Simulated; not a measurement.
# SbI3 monolayer in a perpendicular field

Aim: how the SbI3 monolayer screens a field along its normal, and what the field does to its bands. A positive field points along +c.

Program: an electronic-structure code. Level of theory: plane-wave DFT, PBEsol-D3(BJ), built-in PAW, in the first sound run; inputs show where later runs differ. Results are calculated unless marked as measured.

### Step 1. The structure

The cell holds 8 atoms: 6 I and 2 Sb. Its edges and angles: a = 6.907 Å, b = 6.907 Å, c = 37.249 Å, α = 90.0°, β = 90.0°, γ = 120.0°. Vacuum lies along c.

Structure file:

```cif
data_structure
_symmetry_space_group_name_H-M 'P 1'
_symmetry_Int_Tables_number 1
_cell_length_a 6.9067
_cell_length_b 6.9067
_cell_length_c 37.2495
_cell_angle_alpha 90.000
_cell_angle_beta 90.000
_cell_angle_gamma 120.000
_cell_volume 1538.86
loop_
_atom_site_label
_atom_site_type_symbol
_atom_site_fract_x
_atom_site_fract_y
_atom_site_fract_z
_atom_site_occupancy
I1 I 0.64000 0.00000 0.45772 1
I2 I 0.00000 0.64000 0.45772 1
I3 I 0.36000 0.36000 0.45772 1
Sb4 Sb 0.33333 0.66667 0.50000 1
Sb5 Sb 0.66667 0.33333 0.50000 1
I6 I 0.36000 0.00000 0.54228 1
I7 I 0.00000 0.36000 0.54228 1
I8 I 0.64000 0.64000 0.54228 1
```

### Step 2. Relaxing the slab

The starting cell is a guess, so the in-plane lattice and the atoms are relaxed first, with the slab cut off from its images along the normal.

Contents of input.yaml:

```yaml
crystal:
  lattice:
    - [6.90675, 0.0, 0.0]
    - [-3.453375, 5.9814209576, 0.0]
    - [0.0, 0.0, 37.2494780018]
  atoms:
    - { symbol: I, position: [0.64, 0.0, 0.4577245351] }
    - { symbol: I, position: [0.0, 0.64, 0.4577245351] }
    - { symbol: I, position: [0.36, 0.36, 0.4577245351] }
    - { symbol: Sb, position: [0.3333333333, 0.6666666667, 0.5] }
    - { symbol: Sb, position: [0.6666666667, 0.3333333333, 0.5] }
    - { symbol: I, position: [0.36, 0.0, 0.5422754649] }
    - { symbol: I, position: [0.0, 0.36, 0.5422754649] }
    - { symbol: I, position: [0.64, 0.64, 0.5422754649] }
  periodic: [true, true, false]
kpoints:
  mp_grid: { grid: [6, 6, 1] }
hamiltonian:
  xc: pbesol
  dispersion: d3bj
scf:
  occupations: { method: fermi_dirac, width: 0.05 }
  convergence: { dr2_threshold: 1.0e-09 }
relax:
  f_tol: 0.004
  max_steps: 90
  cell: {}
output:
  write_potential: true
  write_density: true
  volumetric_format: npy
```

Started as:

```bash
> dft run input.yaml --threads 4 --pin off --max-ram 12288MiB --backend cpu --events-out ev --progress --plain --runs-dir out
```

Numbers of over 12 decimals in the logs are rounded to 6 here.

What it wrote:

```text
Warning: relax.cell: scf.convergence.dr2_threshold = 1e-9 eV is looser than the 4.62671727011e-10 eV advised for a relaxation that steers and ends on the stress (1e-10 eV for each atom of the cell: 8, times the square of relax.cell.stress_2d_tol = 0.05 N/m over 13.1 Å (the atoms' height at the walk's start and 5 Å past either face), 3.802e-2 GPa, over a crystal's default 0.05). What an SCF threshold leaves in a stress goes as its square root, and in the free energy as the threshold itself, and one threshold admits the most on a small cell: [figures from the program's tests cut] Set scf.convergence.dr2_threshold to 4.62671727011e-10 eV or tighter. [rest of the remark cut]
Engine: dft, aarch64-unknown-linux-gnu
Pseudopotentials: kind: paw
Pseudopotential: I, paw, valence charge 17, recommended cutoff 420 eV (normal), I.paw
Pseudopotential: Sb, paw, valence charge 15, recommended cutoff 420 eV (normal), Sb.paw
Functional definition: PBEsol
  exchange = pbesol_x
  correlation = pbesol_c
Crystal: 8 atoms, lattice volume = 1538.857 Å³
Basis set: ecut = 420 eV, 30125 PW (Γ), exchange–correlation on 96×96×500 points (8 copies of the dense FFT grid, shifted against one another)
Bands: 80, of which v1, the nominal top of the filled ones, is band 66 counted from 1 (65 counted from 0)
Symmetry: 12 space group operations
Space group: P-31m (ITA 162), of the structure as read, at distance tolerance 1.2e-4 Å
k-points: 7 of 36
Non-local potential: I, projectors of the file, l = 0: 2, l = 1: 2, l = 2: 2, l = 3: 2
Non-local potential: Sb, projectors of the file, l = 0: 2, l = 1: 2, l = 2: 2, l = 3: 2
PAW form: soft (Blöchl's): semilocal exchange-correlation on the pseudo side does not see the compensation charge
PAW frozen core: I, regenerated for the run's functional, and the local potential with it (the file was generated under x = pbe(κ = 0.804, μ = 0.219515), c = pbe(β = 0.066725))
PAW frozen core: Sb, regenerated for the run's functional, and the local potential with it (the file was generated under x = pbe(κ = 0.804, μ = 0.219515), c = pbe(β = 0.066725))
PAW one-centre angular grid: I, 590 points (default); XC on 64 Gauss nodes
PAW one-centre angular grid: Sb, 590 points (default); XC on 64 Gauss nodes
Initial density: superposition of atomic densities (neutral atoms: chi_scale 0, normalization atom), corrected by the library's trained network
Initial wavefunctions: pseudopotential atomic-orbital guess
Functional: x = pbesol(κ = 0.804, μ = 0.123457), c = pbesol(β = 0.046)
SCF iter   1: F=—  HF=-57410.706562 eV  |F-HF|=—  |Δ(HF+E_count)|=         —  Δρ=1.04e-3  dr2=2.74e-2  ethr=1.77e-3  ⟨swp⟩=20.7  Hψ=4140  notcnv=0  defer=9
preconditioner: auto → Resta (q_TF=auto, 1.812 Å⁻¹)  ε∞=1.4  [insulator: Δε(μ)=2.190 eV  Ē_g=10.192 eV  σ=0.050 eV  W_gap=1.00  n_scr=122 (ndim 8)  ℏωp=6.8 eV  f_vac=0.805  D(μ)=0.00/eV (n_scr^D=0)  ε∞_Penn≈1.4  vacuum switching on, ρ_ref=7.5e-3 e/Å³]
SCF iter   2: F=—  HF=-57410.702503 eV  |F-HF|=—  |Δ(HF+E_count)|=   4.06e-3  Δρ=4.42e-4  dr2=3.56e-3  ethr=2.07e-5  ⟨swp⟩=4.4  Hψ=1439  notcnv=0  defer=51
SCF iter   3: F=—  HF=-57410.703028 eV  |F-HF|=—  |Δ(HF+E_count)|=   5.24e-4  Δρ=2.19e-4  dr2=8.30e-4  ethr=2.70e-6  ⟨swp⟩=4.0  Hψ=1277  notcnv=0  defer=51
SCF iter   4: F=—  HF=-57410.703489 eV  |F-HF|=—  |Δ(HF+E_count)|=   4.61e-4  Δρ=7.44e-5  dr2=6.43e-5  ethr=6.29e-7  ⟨swp⟩=3.3  Hψ=924  notcnv=0  defer=51
SCF iter   5: F=—  HF=-57410.703599 eV  |F-HF|=—  |Δ(HF+E_count)|=   1.10e-4  Δρ=1.40e-5  dr2=3.88e-6  ethr=4.87e-8  ⟨swp⟩=3.6  Hψ=1041  notcnv=0  defer=51
SCF iter   6: F=—  HF=-57410.703393 eV  |F-HF|=—  |Δ(HF+E_count)|=   2.05e-4  Δρ=3.60e-6  dr2=2.65e-7  ethr=2.94e-9  ⟨swp⟩=2.7  Hψ=995  notcnv=0  defer=52
SCF iter   7: F=—  HF=-57410.703394 eV  |F-HF|=—  |Δ(HF+E_count)|=   1.14e-6  Δρ=1.51e-6  dr2=3.19e-8  ethr=2.01e-10  ⟨swp⟩=3.0  Hψ=1121  notcnv=0  defer=52
SCF iter   8: F=—  HF=-57410.703395 eV  |F-HF|=—  |Δ(HF+E_count)|=   1.19e-7  Δρ=4.42e-7  dr2=3.08e-9  ethr=2.42e-11  ⟨swp⟩=3.0  Hψ=1139  notcnv=0  defer=52
SCF iter   9: F=-57410.703395 eV  HF=-57410.703395 eV  |F-HF|=4.03e-9  |Δ(HF+E_count)|=   1.22e-8  Δρ=1.07e-7  dr2=3.22e-10  ethr=1.00e-12  ⟨swp⟩=11.6  Hψ=3743  notcnv=0
SCF 1 converged in 9 iterations: F = -57410.703395 eV  dr2 = 3.22e-10
  greatest PAW one-centre occupation: 0.999 electrons in one spin orbital (limit 2), on the I atom at site 5 (counted from 0), in its partial waves of l = 2
relax step   1: F+E_penalty+E_count = -57410.70339463 eV  Δ(F+E_penalty+E_count) = +0.000e0 eV  max|allowed force component| = 2.712e0 eV/Å  Δτ_max = 0.0000 Å  P = +9.532 N/m  Ω = 1538.857 Å³  fix = [c, alpha, beta]  reactions: c +0.000 N/m  (9 SCF iters, accepted)
Crystal: 8 atoms, lattice volume = 1572.062 Å³
Basis set: ecut = 420 eV, 30791 PW (Γ), exchange–correlation on 96×96×500 points (8 copies of the dense FFT grid, shifted against one another)
Initial density: handed on by an earlier stage of this run
Initial wavefunctions: those handed on with the density
iter 1 solved again at ethr=1.82e-4 eV; its pass at ethr=3.10e-3 eV (dr2=2.41e-1 eV) is discarded
SCF iter   1: F=—  HF=-57413.580013 eV  |F-HF|=—  |Δ(HF+E_count)|=         —  Δρ=3.17e-3  dr2=2.27e-1  ethr=1.82e-4  ⟨swp⟩=5.4  Hψ=3440  notcnv=0
preconditioner: auto → Resta (q_TF=auto, 1.805 Å⁻¹)  ε∞=1.5  [insulator: Δε(μ)=2.353 eV  Ē_g=9.715 eV  σ=0.050 eV  W_gap=1.00  n_scr=128 (ndim 8)  ℏωp=6.8 eV  f_vac=0.796  D(μ)=0.00/eV (n_scr^D=0)  ε∞_Penn≈1.5  vacuum switching on, ρ_ref=6.8e-3 e/Å³]
SCF iter   2: F=—  HF=-57413.542111 eV  |F-HF|=—  |Δ(HF+E_count)|=   3.79e-2  Δρ=1.60e-3  dr2=6.40e-2  ethr=1.72e-4  ⟨swp⟩=5.7  Hψ=1116  notcnv=0
SCF iter   3: F=—  HF=-57413.529199 eV  |F-HF|=—  |Δ(HF+E_count)|=   1.29e-2  Δρ=9.79e-4  dr2=6.54e-3  ethr=4.85e-5  ⟨swp⟩=3.9  Hψ=1085  notcnv=0  defer=3
SCF iter   4: F=—  HF=-57413.529399 eV  |F-HF|=—  |Δ(HF+E_count)|=   2.00e-4  Δρ=2.40e-4  dr2=4.88e-4  ethr=4.96e-6  ⟨swp⟩=2.3  Hψ=942  notcnv=0  defer=3
SCF iter   5: F=—  HF=-57413.529380 eV  |F-HF|=—  |Δ(HF+E_count)|=   1.92e-5  Δρ=4.84e-5  dr2=2.41e-5  ethr=3.69e-7  ⟨swp⟩=4.0  Hψ=1228  notcnv=0  defer=3
SCF iter   6: F=—  HF=-57413.529394 eV  |F-HF|=—  |Δ(HF+E_count)|=   1.42e-5  Δρ=1.05e-5  dr2=1.85e-6  ethr=1.83e-8  ⟨swp⟩=4.0  Hψ=1389  notcnv=0  defer=3
SCF iter   7: F=—  HF=-57413.529204 eV  |F-HF|=—  |Δ(HF+E_count)|=   1.90e-4  Δρ=4.16e-6  dr2=1.48e-7  ethr=1.40e-9  ⟨swp⟩=2.9  Hψ=1090  notcnv=0  defer=3
SCF iter   8: F=—  HF=-57413.529204 eV  |F-HF|=—  |Δ(HF+E_count)|=   1.33e-7  Δρ=9.32e-7  dr2=7.95e-9  ethr=1.12e-10  ⟨swp⟩=3.9  Hψ=1306  notcnv=0  defer=3
[...]
relax step   4: F+E_penalty+E_count = -57414.06897941 eV  Δ(F+E_penalty+E_count) = -6.119e-2 eV  max|allowed force component| = 2.424e-2 eV/Å  Δτ_max = 0.0638 Å  P = +0.255 N/m  Ω = 1661.785 Å³  energy of the carried Pulay correction = -4.120e-3 eV  fix = [c, alpha, beta]  reactions: c +0.000 N/m  (8 SCF iters, accepted)
[...]
relax step   5: F+E_penalty+E_count = -57414.07281344 eV  Δ(F+E_penalty+E_count) = -3.834e-3 eV  max|allowed force component| = 1.370e-2 eV/Å  Δτ_max = 0.0085 Å  P = +0.044 N/m  Ω = 1677.996 Å³  energy of the carried Pulay correction = -4.640e-3 eV  fix = [c, alpha, beta]  reactions: c +0.000 N/m  (7 SCF iters, accepted)
[...]
relax step   6: F+E_penalty+E_count = -57414.07330037 eV  Δ(F+E_penalty+E_count) = -4.869e-4 eV  max|allowed force component| = 3.325e-3 eV/Å  Δτ_max = 0.0075 Å  P = +0.031 N/m  Ω = 1684.875 Å³  energy of the carried Pulay correction = -4.859e-3 eV  fix = [c, alpha, beta]  reactions: c +0.000 N/m  (7 SCF iters, accepted)
Basis set: ecut = 420 eV, 32777 PW (Γ), exchange–correlation on 100×100×500 points (8 copies of the dense FFT grid, shifted against one another)
Initial wavefunctions: pseudopotential atomic-orbital guess (no wavefunctions were taken with the density)
iter 1 solved again at ethr=5.37e-7 eV; its pass at ethr=3.10e-3 eV (dr2=7.09e-4 eV) is discarded
SCF iter   1: F=—  HF=-57413.981806 eV  |F-HF|=—  |Δ(HF+E_count)|=         —  Δρ=4.68e-4  dr2=1.20e-4  ethr=5.37e-7  ⟨swp⟩=6.1  Hψ=5711  notcnv=0
preconditioner: auto → Resta (q_TF=auto, 1.785 Å⁻¹)  ε∞=1.5  [insulator: Δε(μ)=2.154 eV  Ē_g=9.294 eV  σ=0.050 eV  W_gap=1.00  n_scr=152 (ndim 8)  ℏωp=6.5 eV  f_vac=0.795  D(μ)=0.00/eV (n_scr^D=0)  ε∞_Penn≈1.5  vacuum switching on, ρ_ref=6.3e-3 e/Å³]
SCF iter   2: F=—  HF=-57414.041867 eV  |F-HF|=—  |Δ(HF+E_count)|=   6.01e-2  Δρ=2.34e-4  dr2=2.64e-5  ethr=9.13e-8  ⟨swp⟩=4.1  Hψ=1048  notcnv=0
SCF iter   3: F=—  HF=-57414.069947 eV  |F-HF|=—  |Δ(HF+E_count)|=   2.81e-2  Δρ=8.38e-5  dr2=8.81e-6  ethr=2.00e-8  ⟨swp⟩=4.4  Hψ=1206  notcnv=0  defer=7
SCF iter   4: F=—  HF=-57414.075710 eV  |F-HF|=—  |Δ(HF+E_count)|=   5.76e-3  Δρ=2.64e-5  dr2=4.23e-6  ethr=6.67e-9  ⟨swp⟩=3.4  Hψ=1062  notcnv=0  defer=11
SCF iter   5: F=—  HF=-57414.076675 eV  |F-HF|=—  |Δ(HF+E_count)|=   9.65e-4  Δρ=4.32e-6  dr2=4.47e-7  ethr=3.20e-9  ⟨swp⟩=3.7  Hψ=867  notcnv=0  defer=12
SCF iter   6: F=—  HF=-57414.076714 eV  |F-HF|=—  |Δ(HF+E_count)|=   3.94e-5  Δρ=7.98e-7  dr2=8.43e-9  ethr=3.39e-10  ⟨swp⟩=3.4  Hψ=1031  notcnv=0  defer=12
iter 7 met the thresholds in force, and the SCF goes on: an eigenvalue changes by 1.27 meV, over its tolerance of 1.03 meV (output.eigenvalues, Limitations)
SCF iter   7: F=-57414.076717 eV  HF=-57414.076717 eV  |F-HF|=2.64e-8  |Δ(HF+E_count)|=   2.39e-6  Δρ=2.24e-7  dr2=9.11e-10  ethr=1.00e-12  ⟨swp⟩=28.0  Hψ=4839  notcnv=0
SCF iter   8: F=-57414.076717 eV  HF=-57414.076717 eV  |F-HF|=1.09e-10  |Δ(HF+E_count)|=   2.71e-8  Δρ=7.09e-8  dr2=9.14e-11  ethr=1.00e-12  ⟨swp⟩=11.1  Hψ=3324  notcnv=0
SCF 7 converged in 8 iterations: F = -57414.076717 eV  dr2 = 9.14e-11
relax step   7: F+E_penalty+E_count = -57414.07671672 eV  Δ(F+E_penalty+E_count) = -3.416e-3 eV  max|allowed force component| = 3.149e-3 eV/Å  Δτ_max = 0.0000 Å  P = +0.021 N/m  Ω = 1684.875 Å³  fix = [c, alpha, beta]  reactions: c +0.000 N/m  stress off target by 2.13e-2 N/m on what of the cell is left free  SCF on the basis re-selected at this cell (its energy is not comparable with the rows above)  (8 SCF iters)
basis re-selected at this cell: Δ(F+E_penalty+E_count) = -3.416e-3 eV, ΔP = -0.010 N/m vs the last step (what re-selecting the basis moved, of the pressure what is left beyond the Pulay correction that the steps carried, after the strain that the cell walked since its last selection, with what the two solves' SCF thresholds leave and, on support functions, any second-order correction that the steps lacked; it is no measure of the basis error at this ecutwfc). The dense FFT grid was sized anew with the basis: this SCF ran on 50×50×250 points, the steps before it on 48×48×250, so part of this shift can come from that change (see relax.cell in the input reference). [rest of the remark cut]
SCF converged after 8 iterations
an eigenvalue changed by more than its tolerance at an iteration that met the thresholds in force, so the SCF went on 1 time: the last check found none over its tolerance
Free energy (F): -57414.076717 eV
Harris-Foulkes:  -57414.076717 eV  (|F-HF|=1.09e-10)
Internal energy: -57414.076717 eV  (E = F + TS)
E sigma→0 (E₀):  -57414.076717 eV
Fermi energy:    -4.836503 eV
--- Per-component energies (eV) ---
  E_band       = -4251.424018
  E_kinetic    = 1547.259493
  E_local      = -274404.780663  (includes V_loc(G=0)·N_el)
  E_nonlocal   = 189.863650
  E_hartree    = 136426.239595
  E_xc         = -1036.104080
  E_vxc        = -960.722972  (∫ρ·V_xc dr)
  E_paw        = -37410.568349  (= ΣΔE_a)
  E_vpaw       = -3475.523481  (= ΣTr[D̂ρ^β])
  E_aug_tail   = 0.000100  (compensation charges beyond the density's cutoff)
  E_ewald      = 117272.555325
  E_disp       = -1.678354  (pairwise vdW)
  E_core_change = 3.136566  (= ΣΔE_core)
  E_smearing   = -0.000000  (= −TS)
  E_closure    = -0.000000  (closes the sum)
  Σ components = -57414.076717   (vs F -57414.076717, Δ=0.00e0)
--- Forces (eV/Å), atoms counted from 1 ---
  atom   1  I     -0.00068665     0.00000000    -0.00314892
  atom   2  I      0.00034332    -0.00059465    -0.00314892
  atom   3  I      0.00034332     0.00059465    -0.00314892
  atom   4  Sb    -0.00000000     0.00000000     0.00000000
  atom   5  Sb     0.00000000    -0.00000000    -0.00000000
  atom   6  I      0.00068665     0.00000000     0.00314892
  atom   7  I     -0.00034332     0.00059465     0.00314892
  atom   8  I     -0.00034332    -0.00059465     0.00314892
  max |Σ_I F_I| component: 3.79e-18 eV/Å
--- 2D stress c σ (N/m, compression-positive) ---
        0.021349       0.000000       0.000000
        0.000000       0.021349       0.000000
        0.000000       0.000000       0.000000
  P = ½ c Tr σ = 0.0213 N/m
--- Band table (eV; the first three rows and the last of 7) ---
  k-point 0: bands = [... 62 lower, -6.4449, -6.4449, -6.3463, -6.3162, -3.8116, -3.5393, -3.5393, -2.8998, ... 10 higher]
  k-point 1: bands = [... 62 lower, -6.5501, -6.4780, -6.2162, -6.0020, -3.6305, -3.5580, -3.4247, -2.9140, ... 10 higher]
  k-point 2: bands = [... 62 lower, -6.7920, -6.6129, -6.2071, -5.9658, -3.6296, -3.3331, -3.1236, -3.0345, ... 10 higher]
  k-point 6: bands = [... 62 lower, -6.5013, -6.5013, -6.4065, -6.4065, -3.4675, -3.4675, -3.2596, -3.0736, ... 10 higher]
  ° read free of the cell's end (the report's vacuum.weakly_bound_levels)
  °? not known for the slab's own: over its row's bound_up_to_ev there, or no deeper under its free states than its continued_xc_part_ev in size
--- Relaxed structure (6 steps of the walk, 6 accepted, 1 SCFs on fresh bases) ---
  F+E_penalty+E_count = -57414.07671672 eV   max|allowed force component| = 3.149e-3 eV/Å   (the final SCF, on the basis selected at the relaxed cell)
  cell:  # Å, volume = 1684.8748 Å³
    - [7.227006, 0, 0]
    - [-3.613503, 6.258771, 0]
    - [0, 0, 37.2494780018]
  atoms:
    - { symbol: I, position: [0.667909, 3.0814478805162153e-19, 0.452316] }
    - { symbol: I, position: [-5.551115123125783e-17, 0.667909, 0.452316] }
    - { symbol: I, position: [0.332091, 0.332091, 0.452316] }
    - { symbol: Sb, position: [0.333333, 0.666667, 0.500000] }
    - { symbol: Sb, position: [0.666667, 0.333333, 0.500000] }
    - { symbol: I, position: [0.332091, 3.081447880516222e-19, 0.547684] }
    - { symbol: I, position: [2.7755575615628914e-17, 0.332091, 0.547684] }
    - { symbol: I, position: [0.667909, 0.667909, 0.547684] }
```

The job ended after 82 s (4 threads of Arm Neoverse V2, shared host; peak memory 3.4 GiB).

The steps of the relaxation:

```csv
step,energy less that of the first step (eV),largest force component (eV/Å),volume (Å³)
1,0.0000,2.7120,1538.86
2,-2.8258,0.8299,1572.06
3,-3.3044,0.2357,1619.00
4,-3.3656,0.0242,1661.79
5,-3.3694,0.0137,1678.00
6,-3.3699,0.0033,1684.87
7*,-3.3733,0.0031,1684.87
```

Relaxation steps marked * repeat the geometry before them on a plane-wave basis chosen anew for their cell, so energy and pressure can jump there.

The run keeps the 12 symmetry operations that it works with, so distortions that break them were not tested.

```csv
cell as run,before,after,change
a (Å),6.907,7.227,+4.6 %
b (Å),6.907,7.227,+4.6 %
```

The atoms that moved most (Å, along periodic axes as changes of fractional coordinates times the final cell, across vacuum about the mean position):

| atom | dx | dy | dz | length |
| --- | --- | --- | --- | --- |
| I8 | 0.101 | 0.175 | 0.201 | 0.285 |
| I6 | -0.202 | 0.000 | 0.201 | 0.285 |
| I7 | 0.101 | -0.175 | 0.201 | 0.285 |
| I1 | 0.202 | 0.000 | -0.201 | 0.285 |
| I2 | -0.101 | 0.175 | -0.201 | 0.285 |
| I3 | -0.101 | -0.175 | -0.201 | 0.285 |

Numbers from this step:

```yaml
gap_on_the_k_mesh: 2.154 eV
```

The lattice constant a goes from 6.907 to 7.227 Å.

(Part 1 of 3 ends here.)

[Logs are printed without paths, hosts, clocks, repeated set-up lines and the standing remarks that a program may print on its own settings, such as how far it seeks lower states.]

[Hosts, paths, dates, database ids (printed as entryN), source tags and the programs' standing remarks are cut or masked in the printed files.]

[Maps of the electrostatic potential energy from the program leave out the sawtooth potential of an applied field or a dipole correction, so their vacuum need not be flat; planar profiles and work functions include it.]
